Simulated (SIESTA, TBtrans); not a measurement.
# Transport through 9 layers of MgO(001) between Fe (100) leads (relaxed at zero bias, lead layers held), part 2 of 4

Aim: how much does the transmission of 9 layers of MgO(001) between Fe (100) leads (relaxed at zero bias, lead layers held) hang on the level of theory, and what does each level cost? The current runs along the third cell vector; the first and last atoms are layers of the leads.

SIESTA 5.4.2 and TBtrans 5.4.2; PBE, numerical atomic orbitals (DZP), PseudoDojo norm-conserving files converted to PSML; other levels are named step by step (the session's first sound run).

So far. Step 2 (Relaxing the channel): The path lists 10 of the run's 11 geometries; the energy of the last one is missing from the table. From the first geometry to the last the energy changes by -0.152 eV. Step 3 (The electrode): SIESTA lists orbital radii in bohr. The longest on the lead's atoms, 6.58 bohr, is 3.48 Å, so two such orbitals overlap up to 6.96 Å; the nearest atoms of layers two apart are 10.23 Å apart.

## Step 4: The junction at zero bias, case PBE, DZP, periodic

This step: PBE, numerical atomic orbitals (DZP), PseudoDojo norm-conserving files converted to PSML; periodic run of the junction (SIESTA 5.4.2).

System of this step: 9 layers of MgO(001) between Fe (100) leads as built, then relaxed. The cell holds 35 atoms: 17 Fe, 9 O and 9 Mg. Its edges and angles: a = 2.866 Å, b = 2.866 Å, c = 44.588 Å, α = 90.0°, β = 90.0°, γ = 90.0°. Regions: left electrode layer, 6 atoms (6 Fe); scattering region, 23 atoms (5 Fe, 9 O and 9 Mg); right electrode layer, 6 atoms (6 Fe). The structure's axis is c.

The junction runs as a periodic cell, and its Hamiltonian is saved for the transmission.

Contents of DEV.fdf:

```
SystemLabel DEV
NumberOfAtoms 35
NumberOfSpecies 3
%block ChemicalSpeciesLabel
  1 26 Fe
  2 8 O
  3 12 Mg
%endblock ChemicalSpeciesLabel
LatticeConstant 1.0 Ang
%block LatticeVectors
  2.866000 0.000000 0.000000
  0.000000 2.866000 0.000000
  0.000000 0.000000 44.588000
%endblock LatticeVectors
AtomicCoordinatesFormat Ang
%block AtomicCoordinatesAndAtomicSpecies
  0.000000 0.000000 0.716500 1
  1.433000 1.433000 2.149500 1
  0.000000 0.000000 3.582500 1
  1.433000 1.433000 5.015500 1
  0.000000 0.000000 6.448500 1
  1.433000 1.433000 7.881500 1
  -0.000000 -0.000000 9.312328 1
  1.433000 1.433000 10.655869 1
  1.433000 1.433000 12.914403 2
  -0.000000 -0.000000 12.873968 3
  0.000000 -0.000000 15.072355 2
  1.433000 1.433000 15.084526 3
  1.433000 1.433000 17.239308 2
  -0.000000 -0.000000 17.239498 3
  0.000000 0.000000 19.404437 2
  1.433000 1.433000 19.401972 3
  1.433000 1.433000 21.579279 2
  0.000000 0.000000 21.585780 3
  -0.000000 -0.000000 23.747443 2
  1.433000 1.433000 23.750431 3
  1.433000 1.433000 25.913920 2
  -0.000000 0.000000 25.910715 3
  -0.000000 0.000000 28.098534 2
  1.433000 1.433000 28.096143 3
  1.433000 1.433000 30.267984 2
  0.000000 0.000000 30.314788 3
  1.433000 1.433000 32.518975 1
  -0.000000 -0.000000 33.856780 1
  1.433000 1.433000 35.289434 1
  0.000000 0.000000 36.706500 1
  1.433000 1.433000 38.139500 1
  0.000000 0.000000 39.572500 1
  1.433000 1.433000 41.005500 1
  0.000000 0.000000 42.438500 1
  1.433000 1.433000 43.871500 1
%endblock AtomicCoordinatesAndAtomicSpecies
%block DM.InitSpin
  1 2.60
  2 2.60
  3 2.60
  4 2.60
  5 2.60
  6 2.60
  7 2.60
  8 2.60
  27 2.60
  28 2.60
  29 2.60
  30 2.60
  31 2.60
  32 2.60
  33 2.60
  34 2.60
  35 2.60
%endblock DM.InitSpin
XC.Functional GGA
XC.Authors PBE
PAO.BasisSize DZP
PAO.EnergyShift 0.01 Ry
PAO.SplitNorm 0.15
Mesh.Cutoff 300 Ry
ElectronicTemperature 300 K
Spin polarized
MaxSCFIterations 200
SCF.MustConverge true
SCF.DM.Tolerance 0.0001
SCF.H.Tolerance 0.001 eV
SCF.Mixer.Method Pulay
SCF.Mixer.Weight 0.05
SCF.Mixer.History 10
WriteMullikenPop 1
%block kgrid.MonkhorstPack
  10 0 0 0.0
  0 10 0 0.0
  0 0 2 0.0
%endblock kgrid.MonkhorstPack
%block TS.Elecs
  Left
  Right
%endblock TS.Elecs
%block TS.Elec.Left
  HS ELEC.TSHS
  DM-init bulk
  chemical-potential Left
  semi-inf-direction -A3
  electrode-position 1
  bulk true
  Eta 0.0001 eV
  Out-of-core false
  tbt.Out-of-core false
%endblock TS.Elec.Left
%block TS.Elec.Right
  HS ELEC.TSHS
  DM-init bulk
  chemical-potential Right
  semi-inf-direction +A3
  electrode-position end -1
  bulk true
  Eta 0.0001 eV
  Out-of-core false
  tbt.Out-of-core false
%endblock TS.Elec.Right
%block TS.ChemPots
  Left
  Right
%endblock TS.ChemPots
%block TS.ChemPot.Left
  mu V/2
  contour.eq
    begin
      C-Left
      T-Left
    end
%endblock TS.ChemPot.Left
%block TS.Contour.C-Left
  part circle
  from -110.0 eV + V/2 to -10 kT + V/2
  points 40
  method g-legendre
%endblock TS.Contour.C-Left
%block TS.Contour.T-Left
  part tail
  from prev to inf
  points 10
  method g-fermi
%endblock TS.Contour.T-Left
%block TS.ChemPot.Right
  mu -V/2
  contour.eq
    begin
      C-Right
      T-Right
    end
%endblock TS.ChemPot.Right
%block TS.Contour.C-Right
  part circle
  from -110.0 eV - V/2 to -10 kT - V/2
  points 40
  method g-legendre
%endblock TS.Contour.C-Right
%block TS.Contour.T-Right
  part tail
  from prev to inf
  points 10
  method g-fermi
%endblock TS.Contour.T-Right
TS.Elecs.Neglect.Principal true
TS.Contours.Eq.Pole 2.5 eV
%block TS.Contours.nEq
  neq
%endblock TS.Contours.nEq
%block TS.Contour.nEq.neq
  part line
  from -|V|/2 - 5 kT to |V|/2 + 5 kT
  delta 0.02 eV
  method mid-rule
%endblock TS.Contour.nEq.neq
Diag.ParallelOverK true
SaveElectrostaticPotential true
DM.UseSaveDM true
SolutionMethod diagon
TS.HS.Save true
```

Command:

```bash
> OMP_NUM_THREADS=1 mpirun -n 4 siesta DEV.fdf > periodic.scf0.out
```

The log of the run:

```text
[set-up: chosen lines alone; mixer, timer, moment and ruler lines and repeats of a warning are left out throughout]
                           *  WELCOME TO SIESTA  *
reinit: Reading from file DEV.fdf
reinit: System Label: DEV
Semicore shell(s) with  8 electrons included in the valence for Fe
Semicore shell(s) with  8 electrons included in the valence for Mg
# WARNING: This information might be incomplete!
siesta: System type = bulk
initatomlists: Number of atoms, orbitals, and projectors:     35   521   495
redata: Spin configuration                          = collinear
redata: Mesh Cutoff                                 =   300.0000 Ry
redata: Max. number of SCF Iter                     =      200
Total number of electrons:   416.000000
siesta: k-grid: Number of k-points = 116
Attempting to read DM from file... Failed...
InitMesh: MESH = 30 x 30 x 480 = 432000
InitMesh: Mesh cutoff (required, used) =   300.000   302.825 Ry
[...]
iscf     Eharris(eV)        E_KS(eV)     FreeEng(eV)     dDmax    Ef(eV) dHmax(eV)
   scf:    1   -76249.598770   -76498.354414   -76498.396619  0.628872 -2.198651 32.164179
   scf:    2   -74702.483417   -75935.080396   -75935.133316  0.487854 -2.731613274.256349
   scf:    3   -76039.641628   -75987.988381   -75988.042007  0.015145 -2.750797261.638234
   scf:    4   -76056.675305   -76050.691859   -76050.747054  0.199533 -3.047598262.706117
   scf:    5   -76092.006821   -76369.919163   -76369.963744  0.385762 -3.520005145.706901
   scf:    6   -76442.230235   -76522.421812   -76522.458008  0.179346 -3.607064 47.465967
   scf:    7   -76541.420187   -76534.840863   -76534.877397  0.035246 -3.682008 34.795243
   scf:    8   -76570.867669   -76560.392518   -76560.434321  0.086635 -4.061960 11.079620
   scf:    9   -76391.174915   -76514.147567   -76514.201859  0.225538 -4.942293 59.104404
   scf:   10   -76563.943437   -76541.114263   -76541.167122  0.051661 -4.907790 44.178119
   scf:   11   -76540.262497   -76540.745747   -76540.799270  0.011314 -4.855603 43.373649
   scf:   12   -76501.095202   -76522.203575   -76522.260182  0.056001 -4.731442 56.011191
   scf:   13   -76556.228338   -76572.853969   -76572.889303  0.239695 -4.347247 15.266798
   scf:   14   -76573.814395   -76573.403512   -76573.437713  0.008745 -4.356367 13.295450
   scf:   15   -76568.663072   -76573.651528   -76573.696641  0.039146 -4.298456 11.979985
   scf:   16   -76574.940112   -76574.866737   -76574.907024  0.019538 -4.314650  1.186655
   scf:   17   -76574.396251   -76574.712926   -76574.755233  0.008498 -4.296683  4.526176
   scf:   18   -76574.825692   -76574.920158   -76574.961141  0.013835 -4.270870  1.594687
   scf:   19   -76574.874569   -76574.918762   -76574.959554  0.005192 -4.273558  2.609804
   scf:   20   -76574.995570   -76574.988254   -76575.029740  0.007131 -4.259634  0.611791
   scf:   21   -76574.985092   -76574.990054   -76575.031047  0.002297 -4.264177  0.720791
   scf:   22   -76575.005646   -76574.998963   -76575.040007  0.001375 -4.264693  0.296382
   scf:   23   -76575.017606   -76575.011574   -76575.052365  0.005192 -4.273290  0.685096
   scf:   24   -76575.023027   -76575.017741   -76575.058106  0.001862 -4.276866  0.359166
[... further lines left out ...]
   scf:   30   -76575.026142   -76575.025480   -76575.064625  0.001120 -4.277629  0.078090
   scf:   31   -76575.025642   -76575.025571   -76575.064666  0.000142 -4.277374  0.111240
   scf:   32   -76575.026421   -76575.025994   -76575.064964  0.000487 -4.276635  0.077055
   scf:   33   -76575.027081   -76575.026526   -76575.065299  0.000797 -4.275335  0.060188
   scf:   34   -76575.026786   -76575.026659   -76575.065380  0.000246 -4.274866  0.030765
   scf:   35   -76575.026909   -76575.026783   -76575.065438  0.000315 -4.274568  0.026439
   scf:   36   -76575.026935   -76575.026858   -76575.065466  0.000240 -4.274482  0.019552
   scf:   37   -76575.026978   -76575.026918   -76575.065482  0.000199 -4.274164  0.014450
   scf:   38   -76575.026957   -76575.026938   -76575.065489  0.000067 -4.274130  0.008725
   scf:   39   -76575.027014   -76575.026976   -76575.065500  0.000141 -4.273925  0.008474
   scf:   40   -76575.027003   -76575.026990   -76575.065507  0.000091 -4.273730  0.006139
   scf:   41   -76575.027036   -76575.027013   -76575.065513  0.000087 -4.273567  0.003582
   scf:   42   -76575.027024   -76575.027018   -76575.065516  0.000055 -4.273545  0.003730
   scf:   43   -76575.027062   -76575.027040   -76575.065522  0.000159 -4.273402  0.003222
   scf:   44   -76575.027065   -76575.027052   -76575.065524  0.000053 -4.273349  0.002316
   scf:   45   -76575.027059   -76575.027055   -76575.065526  0.000038 -4.273338  0.002493
   scf:   46   -76575.027054   -76575.027055   -76575.065526  0.000028 -4.273409  0.002434
   scf:   47   -76575.027115   -76575.027084   -76575.065531  0.000177 -4.273359  0.002083
   scf:   48   -76575.027097   -76575.027090   -76575.065532  0.000050 -4.273346  0.001347
   scf:   49   -76575.027101   -76575.027096   -76575.065532  0.000019 -4.273350  0.001189
   scf:   50   -76575.027147   -76575.027121   -76575.065534  0.000107 -4.273288  0.001218
   scf:   51   -76575.027105   -76575.027113   -76575.065534  0.000046 -4.273305  0.001401
   scf:   52   -76575.027150   -76575.027131   -76575.065535  0.000087 -4.273262  0.001305
   scf:   53   -76575.027134   -76575.027133   -76575.065535  0.000013 -4.273263  0.000558
SCF Convergence by DM+H criterion
max |DM_out - DM_in|         :     0.0000127243
max |H_out - H_in|      (eV) :     0.0005584734
SCF cycle converged after 53 iterations
[...]
siesta: E_KS(eV) =           -76575.0271
[...]
Max    0.264827    constrained
[...]
siesta: Final energy (eV):
siesta:  Band Struct. =  -14751.306446
siesta:       Kinetic =   37766.655317
siesta:       Hartree =   95097.160481
siesta:         Edftu =       0.000000
siesta:       Eso     =       0.000000
siesta:    Ext. field =       0.000000
siesta:         Exch. =  -10612.224102
siesta:         Corr. =    -617.096650
siesta:     Bulk bias =       0.000000
siesta:   Exch.-corr. =  -11229.320752
siesta:  Ion-electron = -230738.215596
siesta:       Ion-ion =   32528.693417
siesta:       Ekinion =       0.000000
siesta: D3 dispersion =       0.000000
siesta:         Total =  -76575.027133
siesta:         Fermi =      -4.273263
[...]
WARNING: BASIS_ENTHALPY and BASIS_HARRIS_ENTHALPY files are deprecated. They will be removed in future releases.
[...]
Job completed
Job completed
```

The job ended after 28 min (4 MPI ranks of Arm Neoverse V2, shared host; peak memory 1.3 GiB).

Numbers from this step:

* free energy: -76575.0655 eV
* Fermi energy: -4.273 eV
* orbitals: 521

Mulliken moment by element, in μB:

| element | atoms | mean | spread (r.m.s.) | least | largest |
| --- | --- | --- | --- | --- | --- |
| Fe | 17 | 2.45 | 0.22 | 2.30 | 3.02 |
| O | 9 | 0.01 | 0.01 | 0.00 | 0.04 |
| Mg | 9 | -0.01 | 0.03 | -0.06 | 0.01 |

The atoms farthest from the mean of their element:

| atom | x, y, z (Å) | Mulliken moment (μB) |
| --- | --- | --- |
| Fe8 | 1.43, 1.43, 10.66 | 3.02 |
| Fe27 | 1.43, 1.43, 32.52 | 3.02 |
| Fe35 | 1.43, 1.43, 43.87 | 2.30 |
| Fe2 | 1.43, 1.43, 2.15 | 2.31 |
| Fe33 | 1.43, 1.43, 41.01 | 2.32 |
| Fe1 | 0.00, 0.00, 0.72 | 2.33 |
| Fe34 | 0.00, 0.00, 42.44 | 2.33 |
| Fe3 | 0.00, 0.00, 3.58 | 2.34 |

This run is periodic; the leads' self-energies come in only at the next step.

(Part 2 of 4 ends here.)

[Logs are printed without paths, hosts, clocks, repeated set-up lines and the standing remarks that a program may print on its own settings, such as how far it seeks lower states.]

[Hosts, paths, dates, database ids (printed as entryN), source tags and the programs' standing remarks are cut or masked in the printed files.]

[The hand estimate by Mott's formula is printed only where it lies within 25 % of the full integral.]
